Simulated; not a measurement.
# B on Ru(0001): change of the work function

Wanted: Δφ(θ) for B/Ru(0001), starting from the fcc site.

Method: plane-wave DFT, PBE, built-in PAW.

### Step 1. Set-up

The cell holds 4 atoms: 4 Ru. Cell: a = 2.700 Å, b = 2.700 Å, c = 24.415 Å, α = 90.0°, β = 90.0°, γ = 60.0°. Vacuum lies along c.

### Step 2. The clean slab

The bare slab comes first, as the zero from which every change is counted. The two lowest layers are held at bulk places and the upper ones relax. The dipole correction removes the false field that a one-sided slab makes across the periodic vacuum, so each face gets a flat vacuum level of its own.

input.yaml reads:

```yaml
crystal:
  lattice:
    - [2.7, 0.0, 0.0]
    - [1.35, 2.3382685902, 0.0]
    - [0.0, 0.0, 24.4152]
  atoms:
    - { symbol: Ru, position: [0.6666666667, 0.6666666667, 0.3686228251] }
    - { symbol: Ru, position: [0.0, 0.0, 0.4562076084] }
    - { symbol: Ru, position: [0.6666666667, 0.6666666667, 0.5437923916] }
    - { symbol: Ru, position: [0.0, 0.0, 0.6313771749] }
kpoints:
  mp_grid: { grid: [12, 12, 1] }
hamiltonian:
  xc: pbe
scf:
  occupations: { method: fermi_dirac, width: 0.1 }
  convergence: { dr2_threshold: 1.0e-08 }
efield:
  axis: 3
  dipole_correction: true
  ramp_position: 0.97
  ramp_width: 0.06
relax:
  f_tol: 0.02
  max_steps: 60
  constraints: [{ sites: [0, 1] }]
output:
  write_potential: true
  write_density: true
  volumetric_format: npy
```

Command:

```sh
$ dft run input.yaml --threads 4 --pin off --max-ram 16384MiB --backend cpu --events-out ev --progress --plain --runs-dir out
```

Numbers of over 12 decimals in the logs are rounded to 6 here.

The program printed:

```text
Engine: dft, aarch64-unknown-linux-gnu
Pseudopotentials: kind: paw
Pseudopotential: Ru, paw, valence charge 16, recommended cutoff 420 eV (normal), Ru.paw
Functional definition: PBE
  parameter kappa = 0.804
  parameter beta = 0.066725
  exchange = pbe_x(kappa = kappa, mu = beta*pi^2/3)
  correlation = pbe_c(beta = beta)
Crystal: 4 atoms, lattice volume = 154.141 Å³
Basis set: ecut = 420 eV, 3063 PW (Γ), exchange–correlation on 40×40×360 points (8 copies of the dense FFT grid, shifted against one another)
Bands: 39, of which v1, the nominal top of the filled ones, is band 32 counted from 1 (31 counted from 0)
Symmetry: 6 space group operations
k-points: 19 of 144 (time reversal used)
Non-local potential: Ru, projectors of the file, l = 0: 3, l = 1: 2, l = 2: 2, l = 3: 1
PAW form: soft (Blöchl's): semilocal exchange-correlation on the pseudo side does not see the compensation charge
PAW one-centre angular grid: Ru, 590 points (default); XC on 64 Gauss nodes
Initial density: superposition of atomic densities (neutral atoms: chi_scale 0, normalization atom), corrected by the library's trained network
Initial wavefunctions: pseudopotential atomic-orbital guess
Functional: x = pbe(κ = 0.804, μ = 0.219515), c = pbe(β = 0.066725)
SCF iter   1: F=—  HF=-23512.726011 eV  |F-HF|=—  |Δ(HF+E_count)|=         —  Δρ=8.02e-3  dr2=4.20e-1  ethr=1.77e-3  p=0.000 e·Å  D=2.55e-14 V/Å  ΔV_dip=-0.00 eV  dr2_dipole=4.18e-8  V_vac-E_F(+/−)=4.75/4.75 eV  ⟨swp⟩=7.4  Hψ=3258  notcnv=0
efield: sawtooth ramp at fractional position 0.9700 (set: `efield.ramp_position`, or a place that a band, a saddle search or an elastic batch's reference lends), width 0.0600; the density the first Hamiltonian is built on has a dipole p = 0.000 e·Å; the dipole correction subtracts the counter field D = 2.55e-14 V/Å, which shifts the + side's vacuum level by -0.00 eV against the − side's; the planar-averaged density in the ramp window peaks in size at 5.1e-6 e/Å³
preconditioner: auto → LDOS  [metal: Δε(μ)=0.040 eV  Ē_g=4.722 eV  σ=0.100 eV  W_gap=0.10  n_scr=18 (ndim 8)  ℏωp=16.9 eV  f_vac=0.584  D(μ)=4.50/eV (n_scr^D=16)  β→1.0]
SCF iter   2: F=—  HF=-23512.720745 eV  |F-HF|=—  |Δ(HF+E_count)|=   5.27e-3  Δρ=3.31e-3  dr2=3.80e-2  ethr=6.57e-4  p=-0.000 e·Å  D=-1.91e-5 V/Å  ΔV_dip=0.00 eV  dr2_dipole=4.73e-7  V_vac-E_F(+/−)=5.00/5.00 eV  ⟨swp⟩=1.5  Hψ=919  notcnv=0
SCF iter   3: F=—  HF=-23512.717886 eV  |F-HF|=—  |Δ(HF+E_count)|=   2.86e-3  Δρ=6.79e-4  dr2=8.55e-4  ethr=5.94e-5  p=-0.000 e·Å  D=-7.45e-6 V/Å  ΔV_dip=0.00 eV  dr2_dipole=3.12e-7  V_vac-E_F(+/−)=5.05/5.05 eV  ⟨swp⟩=2.0  Hψ=932  notcnv=0
SCF iter   4: F=—  HF=-23512.717814 eV  |F-HF|=—  |Δ(HF+E_count)|=   7.16e-5  Δρ=1.58e-4  dr2=1.09e-4  ethr=1.34e-6  p=-0.000 e·Å  D=-6.72e-6 V/Å  ΔV_dip=0.00 eV  dr2_dipole=3.71e-8  V_vac-E_F(+/−)=5.07/5.07 eV  ⟨swp⟩=2.1  Hψ=1171  notcnv=0
SCF iter   5: F=—  HF=-23512.717807 eV  |F-HF|=—  |Δ(HF+E_count)|=   7.22e-6  Δρ=5.25e-5  dr2=8.28e-6  ethr=1.71e-7  p=0.000 e·Å  D=1.09e-6 V/Å  ΔV_dip=-0.00 eV  dr2_dipole=6.52e-10  V_vac-E_F(+/−)=5.08/5.08 eV  ⟨swp⟩=2.2  Hψ=1114  notcnv=0
SCF iter   6: F=—  HF=-23512.717808 eV  |F-HF|=—  |Δ(HF+E_count)|=   7.84e-7  Δρ=2.85e-5  dr2=1.76e-6  ethr=1.29e-8  p=-0.000 e·Å  D=-2.98e-6 V/Å  ΔV_dip=0.00 eV  dr2_dipole=1.16e-11  V_vac-E_F(+/−)=5.09/5.09 eV  ⟨swp⟩=3.0  Hψ=1433  notcnv=0
SCF iter   7: F=—  HF=-23512.717807 eV  |F-HF|=—  |Δ(HF+E_count)|=   1.27e-7  Δρ=8.99e-6  dr2=2.28e-7  ethr=2.75e-9  p=0.000 e·Å  D=5.84e-8 V/Å  ΔV_dip=-0.00 eV  dr2_dipole=4.45e-11  V_vac-E_F(+/−)=5.09/5.09 eV  ⟨swp⟩=2.5  Hψ=1217  notcnv=0
SCF iter   8: F=—  HF=-23512.717808 eV  |F-HF|=—  |Δ(HF+E_count)|=   1.93e-7  Δρ=3.54e-6  dr2=2.81e-8  ethr=3.56e-10  p=-0.000 e·Å  D=-1.02e-7 V/Å  ΔV_dip=0.00 eV  dr2_dipole=1.70e-14  V_vac-E_F(+/−)=5.09/5.09 eV  ⟨swp⟩=2.8  Hψ=1346  notcnv=0
SCF iter   9: F=-23512.717808 eV  HF=-23512.717808 eV  |F-HF|=1.65e-9  |Δ(HF+E_count)|=   2.22e-8  Δρ=1.12e-6  dr2=1.93e-9  ethr=1.56e-11  p=-0.000 e·Å  D=-1.49e-7 V/Å  ΔV_dip=0.00 eV  dr2_dipole=2.06e-13  V_vac-E_F(+/−)=5.09/5.09 eV  ⟨swp⟩=10.6  Hψ=5507  notcnv=0
SCF 1 converged in 9 iterations: F = -23512.717808 eV  dr2 = 1.93e-9
  greatest PAW one-centre occupation: 0.998 electrons in one spin orbital (limit 2), on the Ru atom at site 3 (counted from 0), in its partial waves of l = 0
relax step   1: F+E_penalty+E_count = -23512.71780769 eV  Δ(F+E_penalty+E_count) = +0.000e0 eV  max|allowed force component| = 5.365e-1 eV/Å  Δτ_max = 0.0000 Å  (9 SCF iters, accepted)
Initial density: handed on by an earlier stage of this run
Initial wavefunctions: those handed on with the density
iter 1 solved again at ethr=2.79e-4 eV; its pass at ethr=3.10e-3 eV (dr2=1.79e-1 eV) is discarded
SCF iter   1: F=—  HF=-23512.732681 eV  |F-HF|=—  |Δ(HF+E_count)|=         —  Δρ=4.18e-3  dr2=1.61e-1  ethr=2.79e-4  p=-0.000 e·Å  D=-3.92e-8 V/Å  ΔV_dip=0.00 eV  dr2_dipole=5.05e-2  V_vac-E_F(+/−)=5.08/5.08 eV  ⟨swp⟩=1.4  Hψ=2246  notcnv=0
efield: sawtooth ramp at fractional position 0.9700 (set: `efield.ramp_position`, or a place that a band, a saddle search or an elastic batch's reference lends), width 0.0600; the density the first Hamiltonian is built on has a dipole p = -0.000 e·Å; the dipole correction subtracts the counter field D = -3.92e-8 V/Å, which shifts the + side's vacuum level by +0.00 eV against the − side's; the planar-averaged density in the ramp window peaks in size at 1.2e-6 e/Å³
preconditioner: auto → LDOS  [metal: Δε(μ)=0.011 eV  Ē_g=4.777 eV  σ=0.100 eV  W_gap=0.03  n_scr=18 (ndim 8)  ℏωp=16.9 eV  f_vac=0.589  D(μ)=4.80/eV (n_scr^D=18)  β→1.0]
SCF iter   2: F=—  HF=-23512.729634 eV  |F-HF|=—  |Δ(HF+E_count)|=   3.05e-3  Δρ=1.47e-3  dr2=8.73e-3  ethr=2.51e-4  p=0.001 e·Å  D=1.54e-3 V/Å  ΔV_dip=-0.04 eV  dr2_dipole=1.08e-3  V_vac-E_F(+/−)=5.04/5.07 eV  ⟨swp⟩=1.8  Hψ=865  notcnv=0
SCF iter   3: F=—  HF=-23512.729688 eV  |F-HF|=—  |Δ(HF+E_count)|=   5.40e-5  Δρ=1.46e-3  dr2=8.06e-3  ethr=1.36e-5  p=0.002 e·Å  D=1.78e-3 V/Å  ΔV_dip=-0.04 eV  dr2_dipole=1.74e-4  V_vac-E_F(+/−)=5.04/5.08 eV  ⟨swp⟩=2.9  Hψ=1565  notcnv=0
SCF iter   4: F=—  HF=-23512.727755 eV  |F-HF|=—  |Δ(HF+E_count)|=   1.93e-3  Δρ=1.69e-4  dr2=7.46e-5  ethr=1.26e-5  p=0.001 e·Å  D=1.75e-3 V/Å  ΔV_dip=-0.04 eV  dr2_dipole=2.30e-6  V_vac-E_F(+/−)=5.03/5.07 eV  ⟨swp⟩=2.4  Hψ=1137  notcnv=0
SCF iter   5: F=—  HF=-23512.727757 eV  |F-HF|=—  |Δ(HF+E_count)|=   2.03e-6  Δρ=6.38e-5  dr2=1.06e-5  ethr=1.17e-7  p=0.001 e·Å  D=1.73e-3 V/Å  ΔV_dip=-0.04 eV  dr2_dipole=2.00e-7  V_vac-E_F(+/−)=5.03/5.07 eV  ⟨swp⟩=3.2  Hψ=1576  notcnv=0
SCF iter   6: F=—  HF=-23512.727763 eV  |F-HF|=—  |Δ(HF+E_count)|=   5.90e-6  Δρ=2.64e-5  dr2=1.28e-6  ethr=1.66e-8  p=0.001 e·Å  D=1.75e-3 V/Å  ΔV_dip=-0.04 eV  dr2_dipole=6.23e-9  V_vac-E_F(+/−)=5.03/5.07 eV  ⟨swp⟩=2.3  Hψ=1096  notcnv=0
SCF iter   7: F=—  HF=-23512.727764 eV  |F-HF|=—  |Δ(HF+E_count)|=   6.93e-7  Δρ=6.73e-6  dr2=1.28e-7  ethr=2.01e-9  p=0.002 e·Å  D=1.77e-3 V/Å  ΔV_dip=-0.04 eV  dr2_dipole=1.80e-8  V_vac-E_F(+/−)=5.03/5.07 eV  ⟨swp⟩=3.2  Hψ=1481  notcnv=0
SCF iter   8: F=—  HF=-23512.727764 eV  |F-HF|=—  |Δ(HF+E_count)|=   1.54e-7  Δρ=2.57e-6  dr2=1.73e-8  ethr=2.01e-10  p=0.002 e·Å  D=1.76e-3 V/Å  ΔV_dip=-0.04 eV  dr2_dipole=5.74e-11  V_vac-E_F(+/−)=5.03/5.07 eV  ⟨swp⟩=2.6  Hψ=1265  notcnv=0
SCF iter   9: F=-23512.727764 eV  HF=-23512.727764 eV  |F-HF|=1.10e-8  |Δ(HF+E_count)|=   8.54e-8  Δρ=8.42e-7  dr2=1.45e-9  ethr=1.56e-11  p=0.002 e·Å  D=1.77e-3 V/Å  ΔV_dip=-0.04 eV  dr2_dipole=8.76e-11  V_vac-E_F(+/−)=5.03/5.07 eV  ⟨swp⟩=10.9  Hψ=5451  notcnv=0
SCF 2 converged in 9 iterations: F = -23512.727764 eV  dr2 = 1.45e-9
relax step   2: F+E_penalty+E_count = -23512.72776402 eV  Δ(F+E_penalty+E_count) = -9.956e-3 eV  max|allowed force component| = 2.640e-1 eV/Å  Δτ_max = 0.0631 Å  (9 SCF iters, accepted)
SCF iter   1: F=—  HF=-23512.732127 eV  |F-HF|=—  |Δ(HF+E_count)|=         —  Δρ=2.15e-3  dr2=4.13e-2  ethr=5.39e-4  p=0.002 e·Å  D=1.77e-3 V/Å  ΔV_dip=-0.04 eV  dr2_dipole=1.13e-2  V_vac-E_F(+/−)=5.03/5.08 eV  ⟨swp⟩=2.5  Hψ=1222  notcnv=0
efield: sawtooth ramp at fractional position 0.9700 (set: `efield.ramp_position`, or a place that a band, a saddle search or an elastic batch's reference lends), width 0.0600; the density the first Hamiltonian is built on has a dipole p = 0.002 e·Å; the dipole correction subtracts the counter field D = 1.77e-3 V/Å, which shifts the + side's vacuum level by -0.04 eV against the − side's; the planar-averaged density in the ramp window peaks in size at 1.5e-6 e/Å³
preconditioner: auto → LDOS  [metal: Δε(μ)=0.014 eV  Ē_g=4.748 eV  σ=0.100 eV  W_gap=0.03  n_scr=18 (ndim 8)  ℏωp=16.9 eV  f_vac=0.586  D(μ)=4.73/eV (n_scr^D=18)  β→1.0]
SCF iter   2: F=—  HF=-23512.731430 eV  |F-HF|=—  |Δ(HF+E_count)|=   6.97e-4  Δρ=7.28e-4  dr2=2.45e-3  ethr=6.45e-5  p=0.001 e·Å  D=1.56e-3 V/Å  ΔV_dip=-0.04 eV  dr2_dipole=5.81e-4  V_vac-E_F(+/−)=5.04/5.08 eV  ⟨swp⟩=1.3  Hψ=911  notcnv=0
SCF iter   3: F=—  HF=-23512.731343 eV  |F-HF|=—  |Δ(HF+E_count)|=   8.72e-5  Δρ=6.75e-4  dr2=1.60e-3  ethr=3.83e-6  p=0.001 e·Å  D=1.09e-3 V/Å  ΔV_dip=-0.03 eV  dr2_dipole=1.21e-4  V_vac-E_F(+/−)=5.05/5.07 eV  ⟨swp⟩=3.1  Hψ=1548  notcnv=0
SCF iter   4: F=—  HF=-23512.731020 eV  |F-HF|=—  |Δ(HF+E_count)|=   3.23e-4  Δρ=9.48e-5  dr2=2.67e-5  ethr=2.50e-6  p=0.001 e·Å  D=1.20e-3 V/Å  ΔV_dip=-0.03 eV  dr2_dipole=7.96e-8  V_vac-E_F(+/−)=5.05/5.07 eV  ⟨swp⟩=2.0  Hψ=1076  notcnv=0
SCF iter   5: F=—  HF=-23512.731020 eV  |F-HF|=—  |Δ(HF+E_count)|=   6.03e-7  Δρ=2.91e-5  dr2=1.95e-6  ethr=4.17e-8  p=0.001 e·Å  D=1.21e-3 V/Å  ΔV_dip=-0.03 eV  dr2_dipole=2.55e-7  V_vac-E_F(+/−)=5.04/5.07 eV  ⟨swp⟩=3.1  Hψ=1467  notcnv=0
SCF iter   6: F=—  HF=-23512.731025 eV  |F-HF|=—  |Δ(HF+E_count)|=   4.88e-6  Δρ=1.06e-5  dr2=2.20e-7  ethr=3.05e-9  p=0.001 e·Å  D=1.21e-3 V/Å  ΔV_dip=-0.03 eV  dr2_dipole=2.08e-9  V_vac-E_F(+/−)=5.05/5.07 eV  ⟨swp⟩=2.2  Hψ=1072  notcnv=0
SCF iter   7: F=—  HF=-23512.731026 eV  |F-HF|=—  |Δ(HF+E_count)|=   3.04e-7  Δρ=3.59e-6  dr2=4.54e-8  ethr=3.44e-10  p=0.001 e·Å  D=1.20e-3 V/Å  ΔV_dip=-0.03 eV  dr2_dipole=5.43e-9  V_vac-E_F(+/−)=5.05/5.07 eV  ⟨swp⟩=2.9  Hψ=1360  notcnv=0
SCF iter   8: F=-23512.731026 eV  HF=-23512.731026 eV  |F-HF|=2.10e-8  |Δ(HF+E_count)|=   4.07e-8  Δρ=1.12e-6  dr2=4.97e-9  ethr=1.56e-11  p=0.001 e·Å  D=1.20e-3 V/Å  ΔV_dip=-0.03 eV  dr2_dipole=1.47e-10  V_vac-E_F(+/−)=5.05/5.08 eV  ⟨swp⟩=10.9  Hψ=5658  notcnv=0
SCF 3 converged in 8 iterations: F = -23512.731026 eV  dr2 = 4.97e-9
relax step   3: F+E_penalty+E_count = -23512.73102571 eV  Δ(F+E_penalty+E_count) = -3.262e-3 eV  max|allowed force component| = 1.726e-2 eV/Å  Δτ_max = 0.0292 Å  (8 SCF iters, accepted)
NSCF: frozen V_eff on 19 k-points
the band table was solved once a step of the walk had ended and its energy, with any forces and stress, was formed, with the checks that follow a solve (3207 applications of the Hamiltonian). They found nothing against the state; the energy, forces and stress were not computed again (output.eigenvalues in the input reference)
WARN: The input density's exchange-correlation potential varies sharply where the density is thin. Do not read a vacuum level from v_tot or v_xc, or from such a field of the output density. On a cell that repeats whose density bears no net charge and no dipole along the vacuum's axis use v_es (v_loc + v_h of the components); under efield.dipole_correction with no amplitude use v_es + v_field, which holds any external [...]
SCF converged after 8 iterations
Free energy (F): -23512.731026 eV
Harris-Foulkes:  -23512.731026 eV  (|F-HF|=2.10e-8)
Internal energy: -23512.573717 eV  (E = F + TS)
E sigma→0 (E₀):  -23512.652371 eV
Entropy (-TS):   -0.157309 eV (-39.327 meV/atom)
Fermi energy:    5.070094 eV
Dipole field:    D = 0.001218 V/Å  (p = 0.001038 e·Å, saw-weighted, corrected)
Work function:   Φ+ = 5.0457 eV   Φ− = 5.0754 eV
Levels:          The Fermi level and band energies are counted from a zero that moves with the ramp; work functions are not
--- Per-component energies (eV) ---
  E_band       = -1382.396250
  E_kinetic    = 2053.424202
  E_local      = -108450.119539  (includes V_loc(G=0)·N_el)
  E_nonlocal   = 1374.134429
  E_hartree    = 52740.331170
  E_xc         = -759.224491
  E_vxc        = -952.769082  (∫ρ·V_xc dr)
  E_paw        = -13843.557206  (= ΣΔE_a)
  E_vpaw       = -887.740778  (= ΣTr[D̂ρ^β])
  E_aug_tail   = -0.000773  (compensation charges beyond the density's cutoff)
  E_efield     = 0.000001  (sawtooth field / dipole correction)
  E_vefield    = 0.000284  (∫n·V_field dr)
  E_ewald      = 43372.438490
  E_smearing   = -0.157309  (= −TS)
  E_closure    = -0.000000  (closes the sum)
  Σ components = -23512.731026   (vs F -23512.731026, Δ=0.00e0)
--- Forces (eV/Å), atoms counted from 1 ---
  atom   1  Ru     0.00000000    -0.00000000     0.47191100
  atom   2  Ru    -0.00000000     0.00000000    -0.45864794
  atom   3  Ru    -0.00000000    -0.00000000    -0.01725956
  atom   4  Ru    -0.00000000    -0.00000000     0.00398370
  max |Σ_I F_I| component: 1.28e-5 eV/Å
--- Band table (eV; the first three rows and the last of 19) ---
  k-point 0: bands = [... 28 lower, 3.1032, 3.1032, 3.3035, 4.2564, 4.2564, 5.1708, 5.2356, 5.2356, ... 3 higher]
  k-point 1: bands = [... 28 lower, 3.1352, 3.2707, 3.3655, 4.0857, 4.2001, 4.6895, 4.9614, 5.1771, ... 3 higher]
  k-point 2: bands = [... 28 lower, 3.2004, 3.4733, 3.6256, 3.7607, 4.0789, 4.3168, 4.8058, 5.0858, ... 3 higher]
  k-point 18: bands = [... 28 lower, 3.0217, 3.8651, 4.4540, 5.7029, 5.7380, 5.7613, 6.1990, 6.2368, ... 3 higher]
--- Relaxed structure (3 steps of the walk, 3 accepted, 0 SCFs on fresh bases) ---
  F+E_penalty+E_count = -23512.73102571 eV   max|allowed force component| = 1.726e-2 eV/Å
  atoms:
    - { symbol: Ru, position: [0.666667, 0.666667, 0.3686228251] }
    - { symbol: Ru, position: [0.0, 0.0, 0.456208] }
    - { symbol: Ru, position: [0.666667, 0.666667, 0.544587] }
    - { symbol: Ru, position: [-1.39364845673726e-18, 0, 0.629989] }
```

The job ended after 9.3 s (4 threads of Arm Neoverse V1, shared host; peak memory 0.46 GiB; 36 s of CPU time).

Step by step:

```
step  energy less that of the first step (eV)  largest force component (eV/Å)
   1                                   0.0000                          0.5365
   2                                  -0.0100                          0.2640
   3                                  -0.0132                          0.0173
```

The run keeps the 6 symmetry operations that it works with, so distortions that break them were not tested.

The atoms that moved most (Å):

```
atom     dx     dy      dz  length
 Ru4  0.000  0.000  -0.034   0.034
 Ru3  0.000  0.000   0.019   0.019
```

The relaxed structure:

```xyz
4
Lattice="2.7000 0.0000 0.0000 1.3500 2.3383 0.0000 0.0000 0.0000 24.4152" Properties=species:S:1:pos:R:3
Ru    2.7000    1.5588    9.0000
Ru    0.0000    0.0000   11.1384
Ru    2.7000    1.5588   13.2962
Ru    0.0000    0.0000   15.3813
```

Numbers from this step:

```
energy at zero smearing        : -23512.6524 eV
work function, upper face      : 5.046 eV
work function, lower face      : 5.075 eV
dipole along the normal        : 0.001038 e·Å
step between the vacuum levels : -0.02975 eV
```

Running mean over 2.138 Å of the planar mean; the ramp of the sawtooth is left out. The electron's electrostatic potential energy less the Fermi level by z:

z (Å), electron's electrostatic potential energy less the Fermi level (eV) and a bar from the least value:
```
      3.0        5.1 ##############################
      3.5        5.1 ##############################
      4.0        5.1 ##############################
      4.5        5.1 ##############################
      5.0        5.1 ##############################
      5.5        5.0 ##############################
      6.0        5.0 ##############################
      6.5        4.8 ##############################
      7.0        3.9 ############################
      7.5        0.7 ########################
      8.0       -6.3 #############
      8.5      -12.3 #####
      9.0      -14.2 ##
      9.5      -14.5 #
     10.0      -14.6 #
     10.5      -14.7 #
     11.0      -14.8 #
     11.5      -14.8 #
     12.0      -14.6 #
     12.5      -14.7 #
     13.0      -14.9 #
     13.5      -15.0 #
     14.0      -15.4 
     14.5      -15.4 
     15.0      -14.8 #
     15.5      -14.1 ##
     16.0      -11.4 ######
     16.5       -4.5 ################
     17.0        1.8 #########################
     17.5        4.2 #############################
     18.0        4.8 ##############################
     18.5        5.0 ##############################
     19.0        5.0 ##############################
     19.5        5.0 ##############################
     20.0        5.0 ##############################
     20.5        5.0 ##############################
     21.0        5.0 ##############################
```

The relaxation took 3 steps and lowered the energy by 0.013 eV; the largest force on the free atoms ends at 0.017 eV/Å.

The work function of the upper face is 5.05 eV.

[end of part 1 of 4]

[Logs are printed without paths, hosts, clocks, repeated set-up lines and the standing remarks that a program may print on its own settings, such as how far it seeks lower states.]

[Hosts, paths, dates, database ids (printed as entryN), source tags and the programs' standing remarks are cut or masked in the printed files.]

[Maps of the electrostatic potential energy from the program leave out the sawtooth potential of an applied field or a dipole correction, so their vacuum need not be flat; planar profiles and work functions include it.]
